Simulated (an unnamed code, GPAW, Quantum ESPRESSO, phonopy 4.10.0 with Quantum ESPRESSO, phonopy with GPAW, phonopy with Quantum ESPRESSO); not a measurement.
**Na3Ti (Pm-3m): zone-centre modes from displaced atoms**

Wanted: relaxed cell and Γ modes of Na3Ti (Pm-3m), from more than one program.

Calculated with Quantum ESPRESSO 7.5; DFT LDA, scalar-relativistic, plane waves, JTH PAW pseudopotentials (first level).

The structure was built from a prototype and need not be the compound's stable phase.

### Step 1. The starting structure

The structure is cubic, space group Pm-3m (No. 221). Conventional cell: a = 4.978 Å, b = 4.978 Å, c = 4.978 Å, α = 90.00°, β = 90.00°, γ = 90.00°. Nearest to Ti lie 12 Na at 3.52 Å. Nearest to Na lie 8 Na at 3.52 Å and 4 Ti at 3.52 Å. Farther neighbours are not listed.

### Step 2. A first look

A cheap run with smearing and empty bands tells whether the crystal has a gap, which sets the smearing width and the k meshes later on.

This step: DFT PBEsol, scalar-relativistic, plane waves, PAW; PAW set soft_1 (unnamed code).

input.yaml reads:

```yaml
crystal:
  lattice:
    - [4.978037, 0.0, 0.0]
    - [0.0, 4.978037, 0.0]
    - [0.0, 0.0, 4.978037]
  atoms:
    - { symbol: Ti, position: [0.0, 0.0, 0.0] }
    - { symbol: Na, position: [0.0, 0.5, 0.5] }
    - { symbol: Na, position: [0.5, 0.0, 0.5] }
    - { symbol: Na, position: [0.5, 0.5, 0.0] }
kpoints:
  mp_grid: { grid: [4, 4, 4] }
hamiltonian:
  xc: pbesol
  pseudopotentials: { kind: paw, paw: { folder: soft_1 }, xc_functional: pbe }
scf:
  occupations: { method: gaussian, width: 0.1 }
output:
  forces: true
  stress: true
  eigenvalues: true
```

Run with:

```sh
$ dft run input.yaml --threads 4 --pin off --max-ram 9216MiB --backend cpu --events-out ev --progress --plain --runs-dir out
```

Numbers of over 12 decimals in the logs are rounded to 6 here.

Output:

```text
Engine: dft, aarch64-unknown-linux-gnu
Pseudopotentials: kind: paw
Pseudopotential: Ti, paw, valence charge 12, recommended cutoff 420 eV (normal), soft_1/Ti.paw
Pseudopotential: Na, paw, valence charge 9, recommended cutoff 420 eV (normal), soft_1/Na.paw
Functional definition: PBEsol
  exchange = pbesol_x
  correlation = pbesol_c
Crystal: 4 atoms, lattice volume = 123.360 Å³
Basis set: ecut = 420 eV, 2469 PW (Γ), exchange–correlation on 72×72×72 points (8 copies of the dense FFT grid, shifted against one another)
Bands: 24, of which v1, the nominal top of the filled ones, is band 20 counted from 1 (19 counted from 0)
Symmetry: 48 space group operations
Space group: Pm-3m (ITA 221), of the structure as read, at distance tolerance 5.0e-5 Å
k-points: 10 of 64
Non-local potential: Ti, projectors of the file, l = 0: 3, l = 1: 2, l = 2: 3, l = 3: 1
Non-local potential: Na, projectors of the file, l = 0: 3, l = 1: 2, l = 2: 1
[...]
E_smearing   = -0.042171  (= −TS)
  E_closure    = 0.000000  (closes the sum)
  Σ components = -6897.999898   (vs F -6897.999898, Δ=0.00e0)
--- Forces (eV/Å), atoms counted from 1 ---
  atom   1  Ti    -0.00000000    -0.00000000    -0.00000000
  atom   2  Na     0.00000000    -0.00000000    -0.00000000
  atom   3  Na     0.00000000    -0.00000000     0.00000000
  atom   4  Na     0.00000000     0.00000000     0.00000000
  max |Σ_I F_I| component: 1.84e-28 eV/Å
--- Stress (GPa, compression-positive) ---
       -1.619701      -0.000000       0.000000
       -0.000000      -1.619701       0.000000
        0.000000       0.000000      -1.619701
  P = ⅓ Tr σ = -1.6197 GPa (-16.197 kbar)
--- Band table (eV; the first three rows and the last of 10) ---
  k-point 0: bands = [... 16 lower, -0.6074, 2.9273, 2.9273, 3.5171, 3.5171, 3.5171, 5.1563, 5.1563]
  k-point 1: bands = [... 16 lower, -0.2176, 2.5472, 2.9824, 3.3927, 3.3927, 3.5313, 3.7859, 5.5942]
  k-point 2: bands = [... 16 lower, 0.6566, 1.2794, 3.0390, 3.2934, 3.2934, 3.5455, 3.6777, 6.2632]
  k-point 9: bands = [... 16 lower, 2.7928, 2.7928, 2.7928, 3.3061, 3.6696, 3.6696, 3.6696, 3.7165]
[key lines of the parts left out:]
SCF converged after 10 iterations
Free energy (F): -6897.999898 eV
Fermi energy:    3.149285 eV
```

Wall time 1.1 s (4 threads of Arm Neoverse V2, shared host); peak memory 0.37 GiB.

Numbers from this step:

```
pressure          : -1.620 GPa
volume per atom   : 30.84 Å³
gap on the k-mesh : 0 eV
```

No gap opens on this mesh, so smearing is kept; the start stands at -1.6 GPa.

### Step 3. Relaxing the cell, Quantum ESPRESSO LDA

A level has its own equilibrium cell, which is sought here; levels that aren't relaxed below take the first one's cell. Plane waves with JTH PAW potentials: the basis doesn't move with the atoms and converges with the cutoff.

This step: DFT LDA, scalar-relativistic, plane waves, JTH PAW pseudopotentials (Quantum ESPRESSO 7.5).

relax.py reads:

```python
import os
import numpy as np
from ase.io import read, write
from ase.calculators.espresso import Espresso, EspressoProfile
from ase.constraints import FixSymmetry
from ase.optimize import BFGS
from ase.filters import FrechetCellFilter

def calculator(label):
    return Espresso(profile=EspressoProfile(command='mpirun -n 4 pw.x -nk 4', pseudo_dir=os.path.abspath('pseudo')), directory=label,
                    pseudopotentials={'Ti': 'Ti.upf', 'Na': 'Na.upf'}, kpts=(8, 8, 8),
                    input_data=dict(ecutwfc=68.0, ecutrho=340.0, occupations='smearing', smearing='fd', degauss=0.00735, conv_thr=1e-10,
                                    mixing_beta=0.7, electron_maxstep=200, tprnfor=True, tstress=True, disk_io='none'))

atoms = read('POSCAR')
atoms.set_constraint(FixSymmetry(atoms, symprec=1e-3))
atoms.calc = calculator('relax')
opt = BFGS(FrechetCellFilter(atoms), trajectory='relax.traj')
if not opt.run(fmax=0.002, steps=80):
    raise RuntimeError('relaxation not converged')
print('cell', atoms.cell.cellpar().round(4), 'volume per atom', round(atoms.get_volume() / len(atoms), 4))
```

POSCAR reads:

```
Ti Na
 1.0000000000000000
     4.9780369999999996    0.0000000000000000    0.0000000000000000
     0.0000000000000000    4.9780369999999996    0.0000000000000000
     0.0000000000000000    0.0000000000000000    4.9780369999999996
 Ti  Na 
   1   3
Direct
  0.0000000000000000  0.0000000000000000  0.0000000000000000
  0.0000000000000000  0.5000000000000000  0.5000000000000000
  0.5000000000000000  0.0000000000000000  0.5000000000000000
  0.5000000000000000  0.5000000000000000  0.0000000000000000
```

Run with:

```sh
$ python relax.py
```

Output:

```text
[clock times left out]
Step          Energy          fmax
BFGS:    0    -6844.146437        0.456199
BFGS:    1    -6844.155053        0.446113
BFGS:    2    -6844.308776        0.067569
BFGS:    3    -6844.310547        0.012916
BFGS:    4    -6844.310858        0.000285
cell [ 4.6923  4.6923  4.6923 90.     90.     90.    ] volume per atom 25.8277
```

The steps of the relaxation:

| step | energy less that of the first step (eV) | volume (Å³) |
| --- | --- | --- |
| 1 | 0.0000 | 123.36 |
| 2 | -0.0086 | 122.76 |
| 3 | -0.1623 | 105.66 |
| 4 | -0.1641 | 102.87 |
| 5 | -0.1644 | 103.31 |

| conventional cell, symmetrised | before | after | change |
| --- | --- | --- | --- |
| a (Å) | 4.978 | 4.692 | -5.7 % |
| b (Å) | 4.978 | 4.692 | -5.7 % |
| c (Å) | 4.978 | 4.692 | -5.7 % |
| volume (Å³/atom) | 30.84 | 25.83 | -16.3 % |

Final coordinates:

```xyz
4
Lattice="4.6923 0.0000 0.0000 0.0000 4.6923 0.0000 0.0000 0.0000 4.6923" Properties=species:S:1:pos:R:3 pbc="T T T"
Ti    0.0000    0.0000    0.0000
Na    0.0000    2.3461    2.3461
Na    2.3461    0.0000    2.3461
Na    2.3461    2.3461    0.0000
```

Numbers from this step:

```yaml
volume_per_atom: 25.83 Å³
```

The cutoff is raised for this step, since the stress converges more slowly than the forces and a low one would shrink the cell.

### Step 4. Displaced cells, Quantum ESPRESSO LDA (own cell)

At the zone centre all cells move alike, so single atoms of the unit cell are moved, by 0.03 Å along the few directions that symmetry leaves unlike.

forces.py reads:

```python
import os
import numpy as np
from ase.io import read, write
from ase.calculators.espresso import Espresso, EspressoProfile
from glob import glob

def calculator(label):
    return Espresso(profile=EspressoProfile(command='mpirun -n 4 pw.x -nk 4', pseudo_dir=os.path.abspath('pseudo')), directory=label,
                    pseudopotentials={'Ti': 'Ti.upf', 'Na': 'Na.upf'}, kpts=(8, 8, 8),
                    input_data=dict(ecutwfc=50.0, ecutrho=250.0, occupations='smearing', smearing='fd', degauss=0.00735, conv_thr=1e-10,
                                    mixing_beta=0.7, electron_maxstep=200, tprnfor=True, tstress=False, disk_io='none'))

forces = []
for name in sorted(glob('POSCAR-*')):
    atoms = read(name, format='vasp')
    atoms.calc = calculator(name.replace('POSCAR', 'disp'))
    forces.append(atoms.get_forces())
    print(name, 'energy', round(atoms.get_potential_energy(), 6), 'eV  largest force', round(float(abs(forces[-1]).max()), 5), 'eV/A', flush=True)
np.save('forces.npy', np.array(forces))
```

POSCAR reads:

```
Ti Na
 1.0000000000000000
     4.6922572999999996    0.0000000000000000    0.0000000000000000
     0.0000000000000000    4.6922572999999996    0.0000000000000000
     0.0000000000000000    0.0000000000000000    4.6922572999999996
 Ti  Na 
   1   3
Direct
  0.0000000000000000  0.0000000000000000  0.0000000000000000
  0.0000000000000000  0.5000000000000000  0.5000000000000000
  0.5000000000000000  0.0000000000000000  0.5000000000000000
  0.5000000000000000  0.5000000000000000  0.0000000000000000
```

displace.py reads:

```python
import phonopy
from phonopy.interface.calculator import read_crystal_structure, write_supercells_with_displacements

cell, info = read_crystal_structure('POSCAR', interface_mode='vasp')
ph = phonopy.Phonopy(cell, supercell_matrix=[1, 1, 1], primitive_matrix='P')
ph.generate_displacements(distance=0.03)
write_supercells_with_displacements('vasp', ph.supercell, ph.supercells_with_displacements)
ph.save('phonopy_disp.yaml')
print(len(ph.supercells_with_displacements), 'displaced supercells of', len(ph.supercell), 'atoms')
```

Run with:

```sh
$ python displace.py
$ python forces.py
```

Output:

```text
POSCAR-001 energy -6844.154646 eV  largest force 0.07113 eV/A
POSCAR-002 energy -6844.154958 eV  largest force 0.03949 eV/A
```

The largest force components lie between 0.039 and 0.071 eV/Å. The forces are taken at 50 Ry, well under the cutoff of the relaxation, so they carry a larger basis error.

### Step 5. Force constants by phonopy, Quantum ESPRESSO LDA (own cell)

Forces over shifts give the constants, symmetry fills in the rest, and the drift of the forces is removed so that the acoustic modes vanish at Γ.

phonons.py reads:

```python
import numpy as np
import phonopy

ph = phonopy.load('phonopy_disp.yaml', produce_fc=False, is_nac=False)
f = np.load('forces.npy')
ph.forces = f - f.mean(axis=1, keepdims=True)
ph.produce_force_constants()
ph.symmetrize_force_constants()
ph.run_qpoints([[0, 0, 0]])
print('THz', np.round(ph.qpoints.frequencies[0], 3))
ph.set_irreps([0, 0, 0], degeneracy_tolerance=0.05)
ph.show_irreps()
```

Run with:

```sh
$ python phonons.py
```

Output:

```text
THz [-0.     0.     0.     3.766  3.766  3.766  4.347  4.347  4.347  5.872
  5.872  5.872]

-------------------------------
  Irreducible representations
-------------------------------
q-point: [0. 0. 0.]
Point group: m-3m
Point group at q-point: m-3m

Original rotation matrices:

     1         2         3         4         5         6
 --------  --------  --------  --------  --------  --------
  1  0  0  -1  0  0   0 -1  0   0  1  0  -1  0  0   1  0  0
  0  1  0   0 -1  0   1  0  0  -1  0  0   0 -1  0   0  1  0
  0  0  1   0  0 -1   0  0  1   0  0 -1   0  0  1   0  0 -1

     7         8         9        10        11        12
 --------  --------  --------  --------  --------  --------
  0  1  0   0 -1  0   1  0  0  -1  0  0   0 -1  0   0  1  0
 -1  0  0   1  0  0   0 -1  0   0  1  0  -1  0  0   1  0  0
  0  0  1   0  0 -1   0  0 -1   0  0  1   0  0 -1   0  0  1

    13        14        15        16        17        18
 --------  --------  --------  --------  --------  --------
 -1  0  0   1  0  0   0  1  0   0 -1  0   0  0  1   0  0 -1
  0  1  0   0 -1  0   1  0  0  -1  0  0   1  0  0  -1  0  0
  0  0 -1   0  0  1   0  0 -1   0  0  1   0  1  0   0 -1  0

    19        20        21        22        23        24
 --------  --------  --------  --------  --------  --------
  0  0  1   0  0 -1   0  0  1   0  0 -1   0  0  1   0  0 -1
  0 -1  0   0  1  0  -1  0  0   1  0  0   0  1  0   0 -1  0
  1  0  0  -1  0  0   0 -1  0   0  1  0  -1  0  0   1  0  0

    25        26        27        28        29        30
 --------  --------  --------  --------  --------  --------
  0  0 -1   0  0  1   0  0 -1   0  0  1   0  0 -1   0  0  1
  1  0  0  -1  0  0   0 -1  0   0  1  0  -1  0  0   1  0  0
  0 -1  0   0  1  0  -1  0  0   1  0  0   0  1  0   0 -1  0

    31        32        33        34        35        36
 --------  --------  --------  --------  --------  --------
  0  0 -1   0  0  1   0  1  0   0 -1  0   1  0  0  -1  0  0
[...]
37        38        39        40        41        42
 --------  --------  --------  --------  --------  --------
[...]
43        44        45        46        47        48
 --------  --------  --------  --------  --------  --------
[...]
Transformation matrix:

 1.000  0.000  0.000
 0.000  1.000  0.000
 0.000  0.000  1.000

Rotation matrices after transformation matrix:

     E         i        C4        S4       C4^2       sgh
 --------  --------  --------  --------  --------  --------
[...]
C4        S4       C4^2       sgh       C2        sgd
 --------  --------  --------  --------  --------  --------
[...]
C4^2       sgh       C2        sgd       C3        S6
 --------  --------  --------  --------  --------  --------
[...]
C2        sgd       C3        S6        C4        S4
 --------  --------  --------  --------  --------  --------
[...]
C3        S6        C2        sgd       C3        S6
 --------  --------  --------  --------  --------  --------
[...]
C4        S4        C3        S6        C4        S4
 --------  --------  --------  --------  --------  --------
[...]
0  1  0   0 -1  0   0  0  1   0  0 -1   0  0  1   0  0 -1
  1  0  0  -1  0  0   1  0  0  -1  0  0   0 -1  0   0  1  0

    C3        S6        C2        sgd       C3        S6
 --------  --------  --------  --------  --------  --------
  0 -1  0   0  1  0  -1  0  0   1  0  0   0 -1  0   0  1  0
  0  0  1   0  0 -1   0  0  1   0  0 -1   0  0 -1   0  0  1
 -1  0  0   1  0  0   0  1  0   0 -1  0   1  0  0  -1  0  0

    C2        sgd       C3        S6        C4        S4
 --------  --------  --------  --------  --------  --------
 -1  0  0   1  0  0   0  1  0   0 -1  0   1  0  0  -1  0  0
  0  0 -1   0  0  1   0  0 -1   0  0  1   0  0 -1   0  0  1
  0 -1  0   0  1  0  -1  0  0   1  0  0   0  1  0   0 -1  0

Character table:

  1 (  -0.000): T1u
    ( 3,   0.0) ( 3, 180.0) ( 1,   0.0) ( 1, 180.0) ( 1, 180.0) ( 1,   0.0)
    ( 1,   0.0) ( 1, 180.0) ( 1, 180.0) ( 1,   0.0) ( 1, 180.0) ( 1,   0.0)
    ( 1, 180.0) ( 1,   0.0) ( 1, 180.0) ( 1,   0.0) ( 0,   0.0) ( 0,   0.0)
    ( 1, 180.0) ( 1,   0.0) ( 0,   0.0) ( 0,   0.0) ( 1,   0.0) ( 1, 180.0)
    ( 0,   0.0) ( 0,   0.0) ( 1, 180.0) ( 1,   0.0) ( 0,   0.0) ( 0,   0.0)
    ( 1,   0.0) ( 1, 180.0) ( 0,   0.0) ( 0,   0.0) ( 1,   0.0) ( 1, 180.0)
    ( 0,   0.0) ( 0,   0.0) ( 1, 180.0) ( 1,   0.0) ( 0,   0.0) ( 0,   0.0)
    ( 1, 180.0) ( 1,   0.0) ( 0,   0.0) ( 0,   0.0) ( 1,   0.0) ( 1, 180.0)

  4 (   3.766): T1u
    ( 3,   0.0) ( 3, 180.0) ( 1,   0.0) ( 1, 180.0) ( 1, 180.0) ( 1,   0.0)
    ( 1,   0.0) ( 1, 180.0) ( 1, 180.0) ( 1,   0.0) ( 1, 180.0) ( 1,   0.0)
    ( 1, 180.0) ( 1,   0.0) ( 1, 180.0) ( 1,   0.0) ( 0,   0.0) ( 0,   0.0)
    ( 1, 180.0) ( 1,   0.0) ( 0,   0.0) ( 0,   0.0) ( 1,   0.0) ( 1, 180.0)
    ( 0,   0.0) ( 0,   0.0) ( 1, 180.0) ( 1,   0.0) ( 0,   0.0) ( 0,   0.0)
    ( 1,   0.0) ( 1, 180.0) ( 0,   0.0) ( 0,   0.0) ( 1,   0.0) ( 1, 180.0)
    ( 0,   0.0) ( 0,   0.0) ( 1, 180.0) ( 1,   0.0) ( 0,   0.0) ( 0,   0.0)
    ( 1, 180.0) ( 1,   0.0) ( 0,   0.0) ( 0,   0.0) ( 1,   0.0) ( 1, 180.0)

  7 (   4.347): T2u
[...]
10 (   5.872): T1u
    ( 3,   0.0) ( 3, 180.0) ( 1,   0.0) ( 1, 180.0) ( 1, 180.0) ( 1,   0.0)
    ( 1,   0.0) ( 1, 180.0) ( 1, 180.0) ( 1,   0.0) ( 1, 180.0) ( 1,   0.0)
    ( 1, 180.0) ( 1,   0.0) ( 1, 180.0) ( 1,   0.0) ( 0,   0.0) ( 0,   0.0)
    ( 1, 180.0) ( 1,   0.0) ( 0,   0.0) ( 0,   0.0) ( 1,   0.0) ( 1, 180.0)
    ( 0,   0.0) ( 0,   0.0) ( 1, 180.0) ( 1,   0.0) ( 0,   0.0) ( 0,   0.0)
    ( 1,   0.0) ( 1, 180.0) ( 0,   0.0) ( 0,   0.0) ( 1,   0.0) ( 1, 180.0)
    ( 0,   0.0) ( 0,   0.0) ( 1, 180.0) ( 1,   0.0) ( 0,   0.0) ( 0,   0.0)
    ( 1, 180.0) ( 1,   0.0) ( 0,   0.0) ( 0,   0.0) ( 1,   0.0) ( 1, 180.0)
```

Worked out from the results:

```yaml
highest_optical_zone_centre_mode_no_lo_to_term: 195.9 cm⁻¹
lowest_optical_zone_centre_mode: 125.6 cm⁻¹
```

No LO-TO term; unit eigenvectors of the mass-weighted matrix. The modes at Γ (shares of kinetic energy by element, %):

| mode | frequency (cm⁻¹) | symmetry | Ti % | Na % |
| --- | --- | --- | --- | --- |
| 1 | 0.0 | T1u | 41 | 59 |
| 2 | 0.0 | T1u | 41 | 59 |
| 3 | 0.0 | T1u | 41 | 59 |
| 4 | 125.6 | T1u | 41 | 59 |
| 5 | 125.6 | T1u | 41 | 59 |
| 6 | 125.6 | T1u | 41 | 59 |
| 7 | 145.0 | T2u | 0 | 100 |
| 8 | 145.0 | T2u | 0 | 100 |
| 9 | 145.0 | T2u | 0 | 100 |
| 10 | 195.9 | T1u | 18 | 82 |
| 11 | 195.9 | T1u | 18 | 82 |
| 12 | 195.9 | T1u | 18 | 82 |

Displacements in mode 5 (125.6 cm⁻¹), the largest set to 1:
```
Ti1 -0.01 -0.18 -0.58
Na2  0.02  0.03  0.10
Na3  0.00  0.31  0.10
Na4  0.00  0.03  1.00
```

Displacements in mode 11 (195.9 cm⁻¹), the largest set to 1:
```
Ti1  0.00 -0.14 -0.55
Na2  0.00  0.25  1.00
Na3  0.00 -0.22  1.00
Na4  0.00  0.25 -0.86
```

The lowest optical mode at Γ lies at 126 cm⁻¹.

### Step 6. Forces on displaced atoms, GPAW LDA

Plane waves don't move with the atoms and converge with the cutoff; the PAW setups add fixed atomic parts.

This step: DFT LDA, scalar-relativistic, plane waves, GPAW PAW setups (GPAW 26.7.0).

forces.py reads:

```python
import os
import numpy as np
from ase.io import read, write
from gpaw import GPAW, PW, FermiDirac
from glob import glob
from ase.parallel import parprint, world

def calculator(label):
    return GPAW(mode=PW(650), xc='LDA', kpts={'size': (10, 10, 10), 'gamma': True}, occupations=FermiDirac(0.1),
                convergence={'forces': 1e-4, 'density': 1e-7}, maxiter=200, txt=label + '.txt')

forces = []
for name in sorted(glob('POSCAR-*')):
    atoms = read(name, format='vasp')
    atoms.calc = calculator(name.replace('POSCAR', 'disp'))
    forces.append(atoms.get_forces())
    parprint(name, 'energy', round(atoms.get_potential_energy(), 6), 'eV  largest force', round(float(abs(forces[-1]).max()), 5), 'eV/A', flush=True)
if world.rank == 0:
    np.save('forces.npy', np.array(forces))
```

POSCAR is that of step 4.

displace.py is that of step 4.

Run with:

```sh
$ python displace.py
$ mpirun -n 4 gpaw python forces.py
```

Output:

```text
POSCAR-001 energy -8.48222 eV  largest force 0.07101 eV/A
POSCAR-002 energy -8.482533 eV  largest force 0.03931 eV/A
```

Worked out from the results:

| Item | Value |
| --- | --- |
| net force left over, by displaced cell | 1.00e-5, 0 eV/Å |

The largest force components lie between 0.039 and 0.071 eV/Å.

[end of part 1 of 2]

[Host names and launcher messages were left out of these logs when they were recorded.]

[Logs are printed without paths, hosts, clocks, repeated set-up lines and the standing remarks that a program may print on its own settings, such as how far it seeks lower states.]

[Hosts, paths, dates, database ids (printed as entryN), source tags and the programs' standing remarks are cut or masked in the printed files.]
